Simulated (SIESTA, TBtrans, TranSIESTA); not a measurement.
# Green-function transport: 11 atomic layers of GaAs(001), As-terminated, between Pt(100) leads (relaxed at zero bias, lead layers held), part 2 of 2

Which level of theory is enough for the transmission of 11 atomic layers of GaAs(001), As-terminated, between Pt(100) leads (relaxed at zero bias, lead layers held)? The current runs along the third cell vector; the first and last atoms are layers of the leads.

SIESTA 5.4.2, TranSIESTA 5.4.2 and TBtrans 5.4.2; PBE, numerical atomic orbitals (DZP), PseudoDojo norm-conserving files converted to PSML; other levels are named step by step (the session's first sound run).

So far, conductance (G₀): step 5 (transmission at zero bias) 0.0633; step 7 (case periodic cell) 0.0619. Also open channels of the lead: step 5 4.12.

### Step 8. Self-consistent junction, 0 V, case basis SZP, periodic cell

This step: PBE, numerical atomic orbitals (SZP), PseudoDojo norm-conserving files converted to PSML; periodic run of the junction (SIESTA 5.4.2).

Changed here: basis SZP, periodic cell. A smaller basis is cheaper as a rule and a larger one more complete; the conductance shows what that is worth. The electrode was run again at this level first.

File DEV.fdf:

```
SystemLabel DEV
NumberOfAtoms 37
NumberOfSpecies 3
%block ChemicalSpeciesLabel
  1 78 Pt
  2 33 As
  3 31 Ga
%endblock ChemicalSpeciesLabel
LatticeConstant 1.0 Ang
%block LatticeVectors
  3.970000 0.000000 0.000000
  0.000000 3.970000 0.000000
  0.000000 0.000000 41.950646
%endblock LatticeVectors
AtomicCoordinatesFormat Ang
%block AtomicCoordinatesAndAtomicSpecies
  0.000000 0.000000 0.992500 1
  1.985000 1.985000 0.992500 1
  1.985000 0.000000 2.977500 1
  0.000000 1.985000 2.977500 1
  0.000000 0.000000 4.962500 1
  1.985000 1.985000 4.962500 1
  1.985000 0.000000 6.947500 1
  0.000000 1.985000 6.947500 1
  -0.000000 -0.000000 8.948278 1
  1.985000 1.985000 8.887004 1
  1.985000 -0.000000 10.824431 1
  -0.000000 1.985000 11.021193 1
  0.000000 0.000000 12.560031 2
  1.985000 0.000000 14.147209 3
  1.985000 1.985000 15.603367 2
  0.000000 1.985000 17.070634 3
  -0.000000 -0.000000 18.523638 2
  1.985000 -0.000000 19.983209 3
  1.985000 1.985000 21.442776 2
  0.000000 1.985000 22.895649 3
  0.000000 0.000000 24.362992 2
  1.985000 -0.000000 25.819160 3
  1.985000 1.985000 27.406868 2
  1.985000 0.000000 29.146365 1
  -0.000000 1.985000 28.946256 1
  -0.000000 -0.000000 31.086350 1
  1.985000 1.985000 31.024187 1
  1.985000 -0.000000 33.015899 1
  0.000000 1.985000 33.044371 1
  0.000000 0.000000 35.003146 1
  1.985000 1.985000 35.003146 1
  1.985000 0.000000 36.988146 1
  0.000000 1.985000 36.988146 1
  0.000000 0.000000 38.973146 1
  1.985000 1.985000 38.973146 1
  1.985000 0.000000 40.958146 1
  0.000000 1.985000 40.958146 1
%endblock AtomicCoordinatesAndAtomicSpecies
XC.Functional GGA
XC.Authors PBE
PAO.BasisSize SZP
PAO.EnergyShift 0.01 Ry
PAO.SplitNorm 0.15
Mesh.Cutoff 300 Ry
ElectronicTemperature 300 K
Spin non-polarized
MaxSCFIterations 200
SCF.MustConverge true
SCF.DM.Tolerance 0.0001
SCF.H.Tolerance 0.001 eV
SCF.Mixer.Method Pulay
SCF.Mixer.Weight 0.05
SCF.Mixer.History 10
WriteMullikenPop 1
%block kgrid.MonkhorstPack
  8 0 0 0.0
  0 8 0 0.0
  0 0 2 0.0
%endblock kgrid.MonkhorstPack
%block TS.Elecs
  Left
  Right
%endblock TS.Elecs
%block TS.Elec.Left
  HS ELEC.TSHS
  DM-init bulk
  chemical-potential Left
  semi-inf-direction -A3
  electrode-position 1
  bulk true
  Eta 0.0001 eV
  Out-of-core true
  tbt.Out-of-core false
%endblock TS.Elec.Left
%block TS.Elec.Right
  HS ELEC.TSHS
  DM-init bulk
  chemical-potential Right
  semi-inf-direction +A3
  electrode-position end -1
  bulk true
  Eta 0.0001 eV
  Out-of-core true
  tbt.Out-of-core false
%endblock TS.Elec.Right
%block TS.ChemPots
  Left
  Right
%endblock TS.ChemPots
%block TS.ChemPot.Left
  mu V/2
  contour.eq
    begin
      C-Left
      T-Left
    end
%endblock TS.ChemPot.Left
%block TS.Contour.C-Left
  part circle
  from -120.0 eV + V/2 to -10 kT + V/2
  points 40
  method g-legendre
%endblock TS.Contour.C-Left
%block TS.Contour.T-Left
  part tail
  from prev to inf
  points 10
  method g-fermi
%endblock TS.Contour.T-Left
%block TS.ChemPot.Right
  mu -V/2
  contour.eq
    begin
      C-Right
      T-Right
    end
%endblock TS.ChemPot.Right
%block TS.Contour.C-Right
  part circle
  from -120.0 eV - V/2 to -10 kT - V/2
  points 40
  method g-legendre
%endblock TS.Contour.C-Right
%block TS.Contour.T-Right
  part tail
  from prev to inf
  points 10
  method g-fermi
%endblock TS.Contour.T-Right
TS.Elecs.Neglect.Principal true
TS.Contours.Eq.Pole 2.5 eV
%block TS.Contours.nEq
  neq
%endblock TS.Contours.nEq
%block TS.Contour.nEq.neq
  part line
  from -|V|/2 - 5 kT to |V|/2 + 5 kT
  delta 0.02 eV
  method mid-rule
%endblock TS.Contour.nEq.neq
Diag.ParallelOverK true
SaveElectrostaticPotential true
DM.UseSaveDM true
SolutionMethod diagon
TS.HS.Save true
```

The run is started by

```console
> OMP_NUM_THREADS=1 mpirun -n 4 siesta DEV.fdf > szp.scf0.out
```

Run time: 7.1 min. Hardware: 4 MPI ranks of Arm Neoverse V1, shared host; peak memory 1.4 GiB.

Counted from each run's Fermi level, the end layer's on-site energies lie 0.0061 eV from those of the bulk electrode, a small step on average. The largest force on an atom between the electrode layers is 0.40 eV/Å.

### Step 9. T(E) at 0 V, case basis SZP, periodic cell

This step: PBE, numerical atomic orbitals (SZP), PseudoDojo norm-conserving files converted to PSML; Hamiltonian of the periodic cell between leads' self-energies (TBtrans 5.4.2).

File TBT.fdf:

```
TS.Voltage 0 eV
TBT.HS DEV.TSHS
%block TBT.k
  14 0 0 0.0
  0 14 0 0.0
  0 0 1 0.0
%endblock TBT.k
%block TBT.Contour.line
  from -0.62 eV to 0.62 eV
  delta 0.04 eV
  method mid-rule
%endblock TBT.Contour.line
TBT.T.Bulk true
TBT.DOS.Gf true
TBT.T.Eig 0
TBT.Elecs.Eta 0.0001 eV
%include DEV.fdf
```

The run is started by

```console
> OMP_NUM_THREADS=1 mpirun -n 4 tbtrans TBT.fdf > szp.tbt0.out
```

Run time: 1.8 min. Hardware: 4 MPI ranks; peak memory 0.22 GiB.

One spin. Transmission against energy, zero at the Fermi level:

energy (eV), transmission and a bar from the least value:
```
   -0.600     0.0355 
   -0.560     0.0359 
   -0.520     0.0366 #
   -0.480     0.0363 #
   -0.440     0.0429 #####
   -0.400     0.0442 #####
   -0.360     0.0426 ####
   -0.320     0.0441 #####
   -0.280     0.0633 #################
   -0.240     0.0730 #######################
   -0.200     0.0523 ##########
   -0.160     0.0473 #######
   -0.120     0.0535 ###########
   -0.080     0.0531 ###########
   -0.040     0.0507 #########
    0.000     0.0717 ######################
    0.040     0.0540 ###########
    0.080     0.0591 ###############
    0.120     0.0685 ####################
    0.160     0.0843 ##############################
    0.200     0.0649 ##################
    0.240     0.0614 ################
    0.280     0.0636 #################
    0.320     0.0836 ##############################
    0.360     0.0567 #############
    0.400     0.0474 #######
    0.440     0.0511 ##########
    0.480     0.0553 ############
    0.520     0.0617 ################
    0.560     0.0652 ##################
    0.600     0.0725 #######################
```

The conductance is 0.0598 G0, 5.6 % under that of the case PBE, DZP. That is a thermal mean; T at the Fermi level itself gives 0.0717 G0, and T(E) is not smooth near it. Per area that is a resistance of 0.0340 Ω µm².

### Step 10. Self-consistent junction, 0 V, case functional LDA, periodic cell

This step: LDA, numerical atomic orbitals (DZP), PseudoDojo norm-conserving files converted to PSML; periodic run of the junction (SIESTA 5.4.2).

Changed here: functional LDA, periodic cell. The functional moves the levels of the channel against the Fermi level. The electrode was run again at this level first.

DEV.fdf, as its differences from that of step 8:

```diff
@@ -54,5 +54,5 @@
 %endblock AtomicCoordinatesAndAtomicSpecies
-XC.Functional GGA
-XC.Authors PBE
-PAO.BasisSize SZP
+XC.Functional LDA
+XC.Authors PW92
+PAO.BasisSize DZP
 PAO.EnergyShift 0.01 Ry
@@ -87,3 +87,3 @@
   Eta 0.0001 eV
-  Out-of-core true
+  Out-of-core false
   tbt.Out-of-core false
@@ -98,3 +98,3 @@
   Eta 0.0001 eV
-  Out-of-core true
+  Out-of-core false
   tbt.Out-of-core false
```

The run is started by

```console
> OMP_NUM_THREADS=1 mpirun -n 4 siesta DEV.fdf > lda.scf0.out
```

It took 18 min on 4 MPI ranks; peak memory 1.7 GiB.

Counted from each run's Fermi level, the end layer's on-site energies lie 0.0043 eV from those of the bulk electrode, a small step on average. The largest force on an atom between the electrode layers is 0.36 eV/Å.

### Step 11. Transmission at zero bias, case functional LDA, periodic cell

This step: LDA, numerical atomic orbitals (DZP), PseudoDojo norm-conserving files converted to PSML; Hamiltonian of the periodic cell between leads' self-energies (TBtrans 5.4.2).

TBT.fdf is that of step 9.

The run is started by

```console
> OMP_NUM_THREADS=1 mpirun -n 4 tbtrans TBT.fdf > lda.tbt0.out
```

Elapsed: 5.1 min, on 4 MPI ranks; peak memory 0.24 GiB.

One spin. Transmission against energy, zero at the Fermi level:

| energy (eV) | transmission |
| --- | --- |
| -0.600 | 0.0440 |
| -0.560 | 0.0428 |
| -0.520 | 0.0451 |
| -0.480 | 0.0447 |
| -0.440 | 0.0528 |
| -0.400 | 0.0554 |
| -0.360 | 0.0542 |
| -0.320 | 0.0578 |
| -0.280 | 0.0760 |
| -0.240 | 0.0930 |
| -0.200 | 0.0671 |
| -0.160 | 0.0615 |
| -0.120 | 0.0675 |
| -0.080 | 0.0708 |
| -0.040 | 0.0682 |
| 0.000 | 0.0898 |
| 0.040 | 0.0746 |
| 0.080 | 0.0821 |
| 0.120 | 0.0932 |
| 0.160 | 0.106 |
| 0.200 | 0.0919 |
| 0.240 | 0.0847 |
| 0.280 | 0.0916 |
| 0.320 | 0.119 |
| 0.360 | 0.0676 |
| 0.400 | 0.0715 |
| 0.440 | 0.0794 |
| 0.480 | 0.0868 |
| 0.520 | 0.0939 |
| 0.560 | 0.104 |
| 0.600 | 0.115 |

The conductance is 0.0788 G0, 24 % over that of the case PBE, DZP. That is a thermal mean; T at the Fermi level itself gives 0.0898 G0, and T(E) is not smooth near it. Per area that is a resistance of 0.0258 Ω µm².

### Step 12. The junction at zero bias

This step: PBE, numerical atomic orbitals (DZP), PseudoDojo norm-conserving files converted to PSML; periodic run of the junction (SIESTA 5.4.2).

 The transverse mesh named in this case acts in the transmission step alone.

DEV.fdf, as its differences from that of step 10:

```diff
@@ -54,4 +54,4 @@
 %endblock AtomicCoordinatesAndAtomicSpecies
-XC.Functional LDA
-XC.Authors PW92
+XC.Functional GGA
+XC.Authors PBE
 PAO.BasisSize DZP
```

The run is started by

```console
> OMP_NUM_THREADS=1 mpirun -n 4 siesta DEV.fdf > dense.scf0.out
```

Wall time 19 min (4 MPI ranks); peak memory 1.7 GiB.

Counted from each run's Fermi level, the end layer's on-site energies lie 0.0042 eV from those of the bulk electrode, a small step on average.

### Step 13. Transmission at zero bias

This step: PBE, numerical atomic orbitals (DZP), PseudoDojo norm-conserving files converted to PSML; Hamiltonian of the periodic cell between leads' self-energies (TBtrans 5.4.2).

TBT.fdf, as its differences from that of step 11:

```diff
@@ -3,4 +3,4 @@
 %block TBT.k
-  14 0 0 0.0
-  0 14 0 0.0
+  28 0 0 0.0
+  0 28 0 0.0
   0 0 1 0.0
```

The run is started by

```console
> OMP_NUM_THREADS=1 mpirun -n 4 tbtrans TBT.fdf > dense.tbt0.out
```

The job ended after 20 min (4 MPI ranks; peak memory 0.25 GiB).

One spin. The transmission by energy, zero at the Fermi level:

energy (eV), transmission and a bar from the least value:
```
   -0.600     0.0367 
   -0.560     0.0372 
   -0.480     0.0381 #
   -0.440     0.0419 ###
   -0.360     0.0453 #####
   -0.320     0.0548 ###########
   -0.240     0.0644 #################
   -0.200     0.0546 ###########
   -0.160     0.0623 ################
   -0.080     0.0568 #############
   -0.040     0.0626 ################
    0.000     0.0638 #################
    0.040     0.0640 #################
    0.080     0.0777 ##########################
    0.160     0.0737 #######################
    0.200     0.0702 #####################
    0.240     0.0727 #######################
    0.280     0.0843 ##############################
    0.320     0.0825 #############################
    0.360     0.0781 ##########################
    0.440     0.0531 ##########
    0.480     0.0602 ###############
    0.560     0.0734 #######################
    0.600     0.0831 #############################
```

The conductance is 0.0642 G0, 1.3 % over that of the case PBE, DZP. Per area that is a resistance of 0.0317 Ω µm².

### Step 14. The ladder of levels

This step: transmission of one junction over levels of basis, functional and code, with cost (SIESTA post-processed).

The levels are set side by side. They share one geometry, unless a row names other leads, so they differ by the settings that each row names.

Times from shared hosts. Ladder, by row:

```
                                 level  program  T at E_F, sum over listed spins  conductance (G0)  r.m.s. of T(E) from the first row  core-minutes, all zero-bias steps
                              PBE, DZP  TBtrans                          0.07363           0.06334                                  0                              243.5
                         periodic cell  TBtrans                          0.07173           0.06192                           0.002064                              93.75
              basis SZP, periodic cell  TBtrans                          0.07167           0.05981                           0.007315                              36.32
         functional LDA, periodic cell  TBtrans                          0.08975           0.07882                            0.01591                              94.72
periodic cell, transverse k mesh 28×28  TBtrans                           0.0638           0.06416                           0.009575                              160.4
```

1e-10 stands for smaller values and for energies where a level's lead has no channel. Table of transmission by energy, zero at the Fermi level:

| energy (eV) | PBE, DZP | periodic cell | basis SZP, periodic cell | functional LDA, periodic cell | periodic cell, transverse k mesh … |
| --- | --- | --- | --- | --- | --- |
| -0.600 | 0.0362 | 0.0363 | 0.0355 | 0.0440 | 0.0367 |
| -0.520 | 0.0354 | 0.0354 | 0.0366 | 0.0451 | 0.0368 |
| -0.440 | 0.0447 | 0.0440 | 0.0429 | 0.0528 | 0.0419 |
| -0.360 | 0.0440 | 0.0439 | 0.0426 | 0.0542 | 0.0453 |
| -0.240 | 0.0743 | 0.0757 | 0.0730 | 0.0930 | 0.0644 |
| -0.160 | 0.0500 | 0.0492 | 0.0473 | 0.0615 | 0.0623 |
| -0.080 | 0.0562 | 0.0550 | 0.0531 | 0.0708 | 0.0568 |
| 0.000 | 0.0736 | 0.0717 | 0.0717 | 0.0898 | 0.0638 |
| 0.080 | 0.0647 | 0.0643 | 0.0591 | 0.0821 | 0.0777 |
| 0.160 | 0.0899 | 0.0888 | 0.0843 | 0.106 | 0.0737 |
| 0.240 | 0.0683 | 0.0680 | 0.0614 | 0.0847 | 0.0727 |
| 0.320 | 0.0847 | 0.0928 | 0.0836 | 0.119 | 0.0825 |
| 0.360 | 0.0557 | 0.0550 | 0.0567 | 0.0676 | 0.0781 |
| 0.440 | 0.0621 | 0.0602 | 0.0511 | 0.0794 | 0.0531 |
| 0.520 | 0.0744 | 0.0718 | 0.0617 | 0.0939 | 0.0659 |
| 0.600 | 0.0935 | 0.0904 | 0.0725 | 0.115 | 0.0831 |

### Step 15. What came out

| Item | Value |
| --- | --- |
| conductance, PBE, DZP | 0.0633 G₀ |
| conductance, periodic cell | 0.0619 G₀ |
| conductance, basis SZP, periodic cell | 0.0598 G₀ |
| conductance, functional LDA, periodic cell | 0.0788 G₀ |
| conductance, periodic cell, transverse k mesh 28×28 | 0.0642 G₀ |
| largest force component left on a free atom in the relaxation shown, at its settings | 0.0712 eV/Å |

What this shows: The conductance is 0.0633 G0 by PBE, DZP and spans 0.0598 (basis SZP, periodic cell) to 0.0788 G0 (functional LDA, periodic cell) over the 5 levels of the ladder counted here; side tests aren't counted. So the choice matters moderately. In the case PBE, DZP the junction passes 1.5 % of what the lead's channels allow. Among rungs that give a conductance the cost spans 36 to 244 core-minutes on shared hosts, where costs within about 30 % count as alike and the number of cycles enters too; among the ladder's rungs the cheapest within 10 % of the conductance by PBE, DZP is basis SZP, periodic cell, a match at the Fermi level that need not hold over the whole curve. In the case basis SZP, periodic cell T(E) doesn't run one way near the Fermi level; it lies from 0.051 to 0.072 within 0.08 eV. T(E) is not on one transverse mesh throughout (14×14 and 28×28), so differences between cases hold the meshes' errors too. TranSIESTA warns that the electrodes have fewer than the 20 k-points along the current that it recommends. The first level has open boundaries; rungs on a periodic cell are best compared with each other, since against an open run the change of boundary enters too. The barrier is strained to the lead's lattice, with one termination and registry; semilocal functionals give it too small a gap. Spin-orbit coupling is left out. Of the session's 17 records, 4 are not shown: repeated electrode runs and relaxations, cycles of the same form as earlier ones, some side tests of settings, or summaries that rest on unsound runs.

[Logs are printed without paths, hosts, clocks, repeated set-up lines and the standing remarks that a program may print on its own settings, such as how far it seeks lower states.]

[Hosts, paths, dates, database ids (printed as entryN), source tags and the programs' standing remarks are cut or masked in the printed files.]
